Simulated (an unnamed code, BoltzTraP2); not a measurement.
# Strain and the band edges of LaBi (invented, zincblende type)

Aim: how do the band edges of LaBi (invented, zincblende type) move and split under small strains? The cell was relaxed beforehand at this level; its volume lies 31.3 % under that of the starting entry.

Calculated with the unnamed code; DFT PBEsol, scalar-relativistic, plane waves, PAW.

### Step 1. Set-up

It takes space group F-43m (No. 216, cubic). The conventional cell has a = 7.297 Å, b = 7.297 Å, c = 7.297 Å, α = 90.00°, β = 90.00°, γ = 90.00°. La has 4 Bi at 3.16 Å nearest. Nearest to Bi lie 4 La at 3.16 Å. Farther neighbours are not listed.

### Step 2. Tight relaxation

The runs that follow take small differences, which need a base closer to rest than an ordinary relaxation gives.

input.yaml

```yaml
crystal:
  lattice:
    - [0.0, 3.6487339878, 3.6487339878]
    - [3.6487339878, 0.0, 3.6487339878]
    - [3.6487339878, 3.6487339878, 0.0]
  atoms:
    - { symbol: La, position: [0.0, 0.0, 0.0] }
    - { symbol: Bi, position: [0.75, 0.75, 0.75] }
kpoints:
  mp_grid: { grid: [6, 6, 6] }
hamiltonian:
  xc: pbesol
scf:
  occupations: { method: fixed }
output:
  forces: true
  stress: true
  eigenvalues: true
relax:
  adjacent_minimum: "off"
  f_tol: 0.001
  max_steps: 60
  cell: { stress_tol: 0.01 }
```

Started as:

```
> dft run input.yaml --threads 2 --pin off --max-ram 5120MiB --backend cpu --events-out ev --progress --plain --runs-dir out
```

Numbers of over 12 decimals in the logs are rounded to 6 here.

Output:

```text
Engine: dft, aarch64-unknown-linux-gnu
Pseudopotentials: kind: paw
Pseudopotential: La, paw, valence charge 11, recommended cutoff 420 eV (normal), La.paw
Pseudopotential: Bi, paw, valence charge 15, recommended cutoff 420 eV (normal), Bi.paw
Functional definition: PBEsol
  exchange = pbesol_x
  correlation = pbesol_c
Crystal: 2 atoms, lattice volume = 97.153 Å³
[...]
--- Relaxed structure (2 steps of the walk, 2 accepted, 1 SCFs on fresh bases) ---
  F+E_penalty+E_count = -18404.14383158 eV   max|allowed force component| = 6.939e-18 eV/Å   (the final SCF, on the basis selected at the relaxed cell)
  cell:  # Å, volume = 97.1083 Å³
    - [0, 3.648174, 3.648174]
    - [3.648174, 0, 3.648174]
    - [3.648174, 3.648174, 0]
  atoms:
    - { symbol: La, position: [0, 0, 0] }
    - { symbol: Bi, position: [0.75, 0.75, 0.75] }
[key lines of the parts left out:]
SCF converged after 5 iterations
Free energy (F): -18404.143832 eV
Fermi energy:    5.993389 eV
P = ⅓ Tr σ = 0.0034 GPa (0.034 kbar)
```

Elapsed: 5.6 s, on 2 threads of Arm Neoverse V1, shared host; peak memory 0.35 GiB.

Little changed from the start: no atom moved by 0.005 Å and no cell edge by 0.1 %.

Numbers from this step:

```yaml
free_energy: -18404.1438 eV
pressure: 0.003397 GPa
energy_per_atom: -9202.0719 eV
volume_per_atom: 48.55 Å³
vbm_k: 0.1667, -0.5, -0.3333
cbm_k: 0.1667, -0.5, -0.3333
gap_on_the_ground_state_mesh: 1.170 eV
direct_gap_on_the_ground_state_mesh: 1.170 eV
```

### Step 3. Curvature at the band edges

The curvature is taken from levels at small steps around each extremum, in 13 directions and at two step lengths.

input.yaml

```yaml
crystal:
  lattice:
    - [0.0, 3.6481736672, 3.6481736672]
    - [3.6481736672, 0.0, 3.6481736672]
    - [3.6481736672, 3.6481736672, 0.0]
  atoms:
    - { symbol: La, position: [0.0, 0.0, 0.0] }
    - { symbol: Bi, position: [0.75, 0.75, 0.75] }
kpoints:
  mp_grid: { grid: [6, 6, 6] }
hamiltonian:
  xc: pbesol
scf:
  occupations: { method: gaussian, width: 0.01 }
  n_extra_bands: 8
output:
  eigenvalues: true
  eigenstates:
    kpoints:
      - [0.25, -0.5, -0.25]
      - [0.25, -0.495355001, -0.245355001]
      - [0.254644999, -0.5, -0.245355001]
      - [0.254644999, -0.495355001, -0.25]
      - [0.25328451, -0.49671549, -0.243430979]
      - [0.24671549, -0.49671549, -0.25]
      - [0.25328451, -0.493430979, -0.24671549]
      - [0.24671549, -0.5, -0.24671549]
      [... 151 more points cut here ...]
checkpoint:
  read: start.run
  write: ck
  compress: false
  write_wavefunctions: false
  write_every: 100000
```

Output:

```text
Warning: checkpoint.read: basis.xc_grid differs: saved 2, current 1 (points along each axis for each point of the dense box; where the key is left out runs that use forces, runs that use the stress, dielectric runs by a finite field, finite-displacement phonons, runs of phonons.displacement_patterns under a GGA or a meta-GGA, phonons by method: dfpt, dielectric runs by the response, runs on support functions, runs on [...]
[...]
--- Band table (eV; the first three rows and the last of 16) ---
  k-point 0: bands = [... 9 lower, -3.5090, 5.0341, 5.0341, 5.0341, 7.2053, 8.0117, 8.0117, 8.0117, ... 4 higher]
  k-point 1: bands = [... 9 lower, -3.4117, 4.7675, 5.1239, 5.1239, 7.6010, 7.9844, 7.9844, 8.0019, ... 4 higher]
  k-point 2: bands = [... 9 lower, -3.2224, 4.5998, 5.2843, 5.2843, 7.8206, 7.9443, 7.9443, 7.9885, ... 4 higher]
  k-point 15: bands = [... 9 lower, -3.0014, 4.5297, 5.3961, 5.9934, 7.1635, 7.9523, 7.9716, 8.0176, ... 4 higher]
[key lines of the parts left out:]
SCF converged after 2 iterations
Free energy (F): -18404.143835 eV
Fermi energy:    6.578440 eV
```

The job ended after 12 s (2 threads; peak memory 0.43 GiB).

Numbers from this step:

```yaml
gap: 1.153 eV
least_direct_gap_at_the_extrema: 1.153 eV
```

Principal masses from central differences at 0.008 and 0.03 1/Å; none where several bands meet, where no mass tensor could be fitted or where the gap at the point is too small for a parabola. Band extrema:

```
      band  point    k1    k2     k3  valleys in the zone  degeneracy  E - E_VBM (eV)  direct gap there (eV)  m1 (m_e)  m2 (m_e)  m3 (m_e)  DOS mass of one valley (m_e)  conductivity mass (m_e)  non-parabolicity (1/eV)
conduction      W  0.25  -0.5  -0.25                    6           1           1.153                  1.153     0.687     0.687      6.63                          1.46                     0.98                        -
conduction      Γ     0     0      0                    1           1           1.206                  2.171     0.373     0.373     0.373                         0.373                    0.373                        -
   valence      W  0.25  -0.5  -0.25                    6           1               0                  1.153     0.581     0.581      13.3                          1.65                    0.852                        -
```

The refined gap is 1.153 eV, 17 meV under the value on the ground-state mesh, which misses an extremum. Spin–orbit coupling is left out, and with these heavy atoms it can move the edges and change the masses.

### Step 4. Strained cell: uniform, +0.5 %

Uniform scaling of the cell gives the volume potentials and the stiffness against it.

The cell differs from the one that the last finished run ended in (a 5.159 → 5.185 Å, b 5.159 → 5.185 Å, c 5.159 → 5.185 Å).

input.yaml

```yaml
crystal:
  lattice:
    - [0.0, 3.6664145355, 3.6664145355]
    - [3.6664145355, 0.0, 3.6664145355]
    - [3.6664145355, 3.6664145355, 0.0]
  atoms:
    - { symbol: La, position: [0.0, 0.0, 0.0] }
    - { symbol: Bi, position: [0.75, 0.75, 0.75] }
kpoints:
  mp_grid: { grid: [6, 6, 6] }
hamiltonian:
  xc: pbesol
scf:
  occupations: { method: gaussian, width: 0.01 }
  n_extra_bands: 6
output:
  forces: true
  stress: true
  eigenvalues: true
  eigenstates:
    kpoints:
      - [-0.25, 0.5, 0.25]
      - [0.5, -0.25, 0.25]
      - [-0.25, 0.25, 0.5]
      - [0.0, 0.0, 0.0]
      - [-0.25, 0.5, 0.25]
      - [0.5, -0.25, 0.25]
      - [-0.25, 0.25, 0.5]
  write_potential: true
  volumetric_format: npy
```

Output:

```text
[...]
Crystal: 2 atoms, lattice volume = 98.572 Å³
Basis set: ecut = 420 eV, 1917 PW (Γ), exchange–correlation on 72×72×72 points (8 copies of the dense FFT grid, shifted against one another)
Bands: 19, of which v1, the nominal top of the filled ones, is band 13 counted from 1 (12 counted from 0)
Symmetry: 24 space group operations
[...]
k-points: 16 of 216 (time reversal used)
[...]
k-point 0: bands = [... 9 lower, -3.6241, 4.9124, 4.9124, 4.9124, 7.0483, 7.8282, 7.8282, 7.8282, ... 2 higher]
  k-point 1: bands = [... 9 lower, -3.5312, 4.6470, 5.0001, 5.0001, 7.4350, 7.8056, 7.8056, 7.8188, ... 2 higher]
  k-point 2: bands = [... 9 lower, -3.3503, 4.4756, 5.1568, 5.1568, 7.6473, 7.7678, 7.7678, 7.8051, ... 2 higher]
  k-point 15: bands = [... 9 lower, -3.1392, 4.4111, 5.2587, 5.8424, 7.0279, 7.7727, 7.7887, 7.8328, ... 2 higher]
[key lines of the parts left out:]
SCF converged after 6 iterations
Free energy (F): -18404.141693 eV
Fermi energy:    6.435118 eV
P = ⅓ Tr σ = -0.4654 GPa (-4.654 kbar)
```

Elapsed: 3.2 s, on 2 threads; peak memory 0.34 GiB; 5.7 s of CPU time.

From the run's Fermi level; bands 1 to 13 are filled. Levels at the listed points:

```
   k1     k2    k3  band 11 (eV)  band 12 (eV)  band 13 (eV)  band 14 (eV)  band 15 (eV)  band 16 (eV)
-0.25    0.5  0.25        -1.672        -1.597       -0.5876         0.582         1.341         1.351
  0.5  -0.25  0.25        -1.672        -1.597       -0.5876         0.582         1.341         1.351
-0.25   0.25   0.5        -1.672        -1.597       -0.5876         0.582         1.341         1.351
    0      0     0        -1.523        -1.523        -1.523        0.6132         1.393         1.393
-0.25    0.5  0.25        -1.672        -1.597       -0.5876         0.582         1.341         1.351
  0.5  -0.25  0.25        -1.672        -1.597       -0.5876         0.582         1.341         1.351
-0.25   0.25   0.5        -1.672        -1.597       -0.5876         0.582         1.341         1.351
```

The pressure is -0.47 GPa.

The run ends at a pressure of -0.47 GPa.

### Step 5. Strained cell: uniform, -0.5 %

The same strain reversed: the difference of the two runs gives the linear term.

The cell differs from the one that the last finished run ended in (a 5.185 → 5.134 Å, b 5.185 → 5.134 Å, c 5.185 → 5.134 Å).

Edit input.yaml of step 4 so:

```diff
@@ -2,5 +2,5 @@
   lattice:
-    - [0.0, 3.6664145355, 3.6664145355]
-    - [3.6664145355, 0.0, 3.6664145355]
-    - [3.6664145355, 3.6664145355, 0.0]
+    - [0.0, 3.6299327988, 3.6299327988]
+    - [3.6299327988, 0.0, 3.6299327988]
+    - [3.6299327988, 3.6299327988, 0.0]
   atoms:
```

Output:

```text
[...]
Crystal: 2 atoms, lattice volume = 95.659 Å³
Basis set: ecut = 420 eV, 1893 PW (Γ), exchange–correlation on 72×72×72 points (8 copies of the dense FFT grid, shifted against one another)
Bands: 19, of which v1, the nominal top of the filled ones, is band 13 counted from 1 (12 counted from 0)
Symmetry: 24 space group operations
[...]
k-points: 16 of 216 (time reversal used)
[...]
k-point 0: bands = [... 9 lower, -3.3915, 5.1582, 5.1582, 5.1582, 7.3649, 8.1980, 8.1980, 8.1980, ... 2 higher]
  k-point 1: bands = [... 9 lower, -3.2894, 4.8905, 5.2503, 5.2503, 7.7694, 8.1650, 8.1650, 8.1878, ... 2 higher]
  k-point 2: bands = [... 9 lower, -3.0914, 4.7268, 5.4144, 5.4144, 7.9962, 8.1228, 8.1228, 8.1748, ... 2 higher]
  k-point 15: bands = [... 9 lower, -2.8600, 4.6508, 5.5367, 6.1480, 7.3015, 8.1345, 8.1574, 8.2053, ... 2 higher]
[key lines of the parts left out:]
SCF converged after 6 iterations
Free energy (F): -18404.141563 eV
Fermi energy:    6.724733 eV
P = ⅓ Tr σ = 0.5044 GPa (5.044 kbar)
```

Wall time 2.7 s (2 threads); peak memory 0.34 GiB.

From the run's Fermi level; bands 1 to 13 are filled. Levels at the listed points:

```
   k1     k2    k3  band 11 (eV)  band 12 (eV)  band 13 (eV)  band 14 (eV)  band 15 (eV)  band 16 (eV)
-0.25    0.5  0.25        -1.718        -1.617       -0.5708        0.5651         1.413          1.43
  0.5  -0.25  0.25        -1.718        -1.617       -0.5708        0.5651         1.413          1.43
-0.25   0.25   0.5        -1.718        -1.617       -0.5708        0.5651         1.413          1.43
    0      0     0        -1.567        -1.567        -1.567        0.6402         1.473         1.473
-0.25    0.5  0.25        -1.718        -1.617       -0.5708        0.5651         1.413          1.43
  0.5  -0.25  0.25        -1.718        -1.617       -0.5708        0.5651         1.413          1.43
-0.25   0.25   0.5        -1.718        -1.617       -0.5708        0.5651         1.413          1.43
```

The pressure is 0.50 GPa.

The run ends at a pressure of 0.50 GPa.

### Step 6. Strained cell: along z, +0.5 %

A stretch along z lowers the symmetry: it can split degenerate edges and shift valleys on the z axis against those on x and y.

The cell differs from the one that the last finished run ended in (a 5.134 → 5.172 Å, b 5.134 → 5.172 Å, c 5.134 → 5.159 Å).

Edit input.yaml of step 5 so:

```diff
@@ -2,5 +2,5 @@
   lattice:
-    - [0.0, 3.6299327988, 3.6299327988]
-    - [3.6299327988, 0.0, 3.6299327988]
-    - [3.6299327988, 3.6299327988, 0.0]
+    - [0.0, 3.6481736672, 3.6664145355]
+    - [3.6481736672, 0.0, 3.6664145355]
+    - [3.6481736672, 3.6481736672, 0.0]
   atoms:
```

Output:

```text
[...]
Crystal: 2 atoms, lattice volume = 97.594 Å³
Basis set: ecut = 420 eV, 1917 PW (Γ), exchange–correlation on 72×72×72 points (8 copies of the dense FFT grid, shifted against one another)
Bands: 19, of which v1, the nominal top of the filled ones, is band 13 counted from 1 (12 counted from 0)
Symmetry: 8 space group operations
[...]
k-points: 30 of 216 (time reversal used)
[...]
k-point 0: bands = [... 9 lower, -3.5475, 4.9891, 4.9956, 4.9956, 7.1527, 7.9493, 7.9508, 7.9508, ... 2 higher]
  k-point 1: bands = [... 9 lower, -3.4516, 4.7272, 5.0794, 5.0856, 7.5454, 7.9227, 7.9264, 7.9407, ... 2 higher]
  k-point 2: bands = [... 9 lower, -3.2652, 4.5582, 5.2360, 5.2473, 7.7626, 7.8836, 7.8871, 7.9271, ... 2 higher]
  k-point 29: bands = [... 9 lower, -3.0462, 4.1413, 5.9330, 5.9330, 7.1453, 7.8792, 7.9239, 7.9641, ... 2 higher]
[key lines of the parts left out:]
SCF converged after 6 iterations
Free energy (F): -18404.143602 eV
Fermi energy:    6.530675 eV
P = ⅓ Tr σ = -0.1567 GPa (-1.567 kbar)
```

Elapsed: 4.3 s, on 2 threads; peak memory 0.36 GiB.

From the run's Fermi level; bands 1 to 13 are filled. Levels at the listed points:

```
   k1     k2    k3  band 11 (eV)  band 12 (eV)  band 13 (eV)  band 14 (eV)  band 15 (eV)  band 16 (eV)
-0.25    0.5  0.25        -1.689        -1.602       -0.5794        0.5751         1.364         1.377
  0.5  -0.25  0.25        -1.689        -1.602       -0.5794        0.5751         1.364         1.377
-0.25   0.25   0.5        -1.685        -1.608        -0.589        0.5789         1.368         1.377
    0      0     0        -1.542        -1.535        -1.535        0.6221         1.419          1.42
-0.25    0.5  0.25        -1.689        -1.602       -0.5794        0.5751         1.364         1.377
  0.5  -0.25  0.25        -1.689        -1.602       -0.5794        0.5751         1.364         1.377
-0.25   0.25   0.5        -1.685        -1.608        -0.589        0.5789         1.368         1.377
```

At this level the gap is 1.17 eV on the k-mesh of the self-consistent run, which can miss the band edges.

### Step 7. Strained cell: along z, -0.5 %

The opposite sign, so that central differences cancel the even orders.

The cell differs from the one that the last finished run ended in (a 5.172 → 5.146 Å, b 5.172 → 5.146 Å, γ 59.8 → 60.2°).

Edit input.yaml of step 6 so:

```diff
@@ -2,4 +2,4 @@
   lattice:
-    - [0.0, 3.6481736672, 3.6664145355]
-    - [3.6481736672, 0.0, 3.6664145355]
+    - [0.0, 3.6481736672, 3.6299327988]
+    - [3.6481736672, 0.0, 3.6299327988]
     - [3.6481736672, 3.6481736672, 0.0]
```

Output:

```text
[...]
Crystal: 2 atoms, lattice volume = 96.623 Å³
Basis set: ecut = 420 eV, 1909 PW (Γ), exchange–correlation on 72×72×72 points (8 copies of the dense FFT grid, shifted against one another)
Bands: 19, of which v1, the nominal top of the filled ones, is band 13 counted from 1 (12 counted from 0)
Symmetry: 8 space group operations
[...]
k-points: 30 of 216 (time reversal used)
[...]
k-point 0: bands = [... 9 lower, -3.4700, 5.0732, 5.0732, 5.0796, 7.2583, 8.0730, 8.0730, 8.0746, ... 2 higher]
  k-point 1: bands = [... 9 lower, -3.3710, 4.8084, 5.1628, 5.1691, 7.6569, 8.0424, 8.0463, 8.0636, ... 2 higher]
  k-point 2: bands = [... 9 lower, -3.1789, 4.6419, 5.3218, 5.3332, 7.8789, 8.0018, 8.0055, 8.0503, ... 2 higher]
  k-point 29: bands = [... 9 lower, -2.9563, 4.2254, 6.0212, 6.0212, 7.2528, 8.0042, 8.0457, 8.0892, ... 2 higher]
[key lines of the parts left out:]
SCF converged after 6 iterations
Free energy (F): -18404.143586 eV
Fermi energy:    6.628791 eV
P = ⅓ Tr σ = 0.1663 GPa (1.663 kbar)
```

Run time: 4.4 s. Hardware: 2 threads; peak memory 0.36 GiB.

From the run's Fermi level; bands 1 to 13 are filled. Levels at the listed points:

```
   k1     k2    k3  band 11 (eV)  band 12 (eV)  band 13 (eV)  band 14 (eV)  band 15 (eV)  band 16 (eV)
-0.25    0.5  0.25        -1.703        -1.614       -0.5817        0.5704         1.389         1.402
  0.5  -0.25  0.25        -1.703        -1.614       -0.5817        0.5704         1.389         1.402
-0.25   0.25   0.5        -1.706        -1.608       -0.5723        0.5668         1.384         1.402
    0      0     0        -1.556        -1.556        -1.549        0.6295         1.444         1.444
-0.25    0.5  0.25        -1.703        -1.614       -0.5817        0.5704         1.389         1.402
  0.5  -0.25  0.25        -1.703        -1.614       -0.5817        0.5704         1.389         1.402
-0.25   0.25   0.5        -1.706        -1.608       -0.5723        0.5668         1.384         1.402
```

The run ends at a pressure of 0.17 GPa.

### Step 8. Strained cell: shear along [111], +0.5 %

A shear along [111] gives the trigonal potential and C44. The ions follow it, since the sublattices can shift against each other.

The cell differs from the one that the last finished run ended in (a 5.146 → 5.185 Å, b 5.146 → 5.185 Å, c 5.159 → 5.185 Å, α 59.9 → 59.3°, β 59.9 → 59.3°, γ 60.2 → 59.3°).

input.yaml, the sections that differ from step 7:

```yaml
crystal:
  lattice:
    - [0.0364817367, 3.6664145355, 3.6664145355]
    - [3.6664145355, 0.0364817367, 3.6664145355]
    - [3.6664145355, 3.6664145355, 0.0364817367]
  atoms:
    - { symbol: La, position: [0.0, 0.0, 0.0] }
    - { symbol: Bi, position: [0.75, 0.75, 0.75] }
relax:
  adjacent_minimum: "off"
  f_tol: 0.002
  max_steps: 30
# kpoints, hamiltonian, scf, output: as in step 7
```

Output:

```text
[...]
k-point 31: bands = [... 9 lower, -3.1238, 4.6147, 5.3828, 5.3828, 7.8317, 7.9346, 7.9490, 7.9490, ... 2 higher]
--- Relaxed structure (4 steps of the walk, 4 accepted, 0 SCFs on fresh bases) ---
  F+E_penalty+E_count = -18404.14373579 eV   max|allowed force component| = 8.195e-4 eV/Å
  atoms:
    - { symbol: La, position: [-0.00120724, -0.00120724, -0.00120724] }
    - { symbol: Bi, position: [0.751207, 0.751207, 0.751207] }
[key lines of the parts left out:]
SCF converged after 2 iterations
Free energy (F): -18404.143736 eV
Fermi energy:    6.579464 eV
P = ⅓ Tr σ = -0.0032 GPa (-0.032 kbar)
```

Run time: 14 s. Hardware: 2 threads; peak memory 0.38 GiB; 27 s of CPU time.

From the run's Fermi level; bands 1 to 13 are filled. Levels at the listed points:

```
   k1     k2    k3  band 11 (eV)  band 12 (eV)  band 13 (eV)  band 14 (eV)  band 15 (eV)  band 16 (eV)
-0.25    0.5  0.25        -1.695        -1.607       -0.5794        0.5735         1.377         1.391
  0.5  -0.25  0.25        -1.695        -1.607       -0.5794        0.5735         1.377         1.391
-0.25   0.25   0.5        -1.695        -1.607       -0.5794        0.5735         1.377         1.391
    0      0     0        -1.587        -1.521        -1.521        0.6263         1.428         1.435
-0.25    0.5  0.25        -1.695        -1.607       -0.5794        0.5735         1.377         1.391
  0.5  -0.25  0.25        -1.695        -1.607       -0.5794        0.5735         1.377         1.391
-0.25   0.25   0.5        -1.695        -1.607       -0.5794        0.5735         1.377         1.391
```

The relaxation ends 1.0 meV an atom lower, with a largest force component of 8.2e-4 eV/Å.

[end of part 1 of 2]

[Launcher and loader lines and one remark on files are left out of these logs.]

[Logs are printed without paths, hosts, clocks, repeated set-up lines and the standing remarks that a program may print on its own settings, such as how far it seeks lower states.]

[Hosts, paths, dates, database ids (printed as entryN), source tags and the programs' standing remarks are cut or masked in the printed files.]
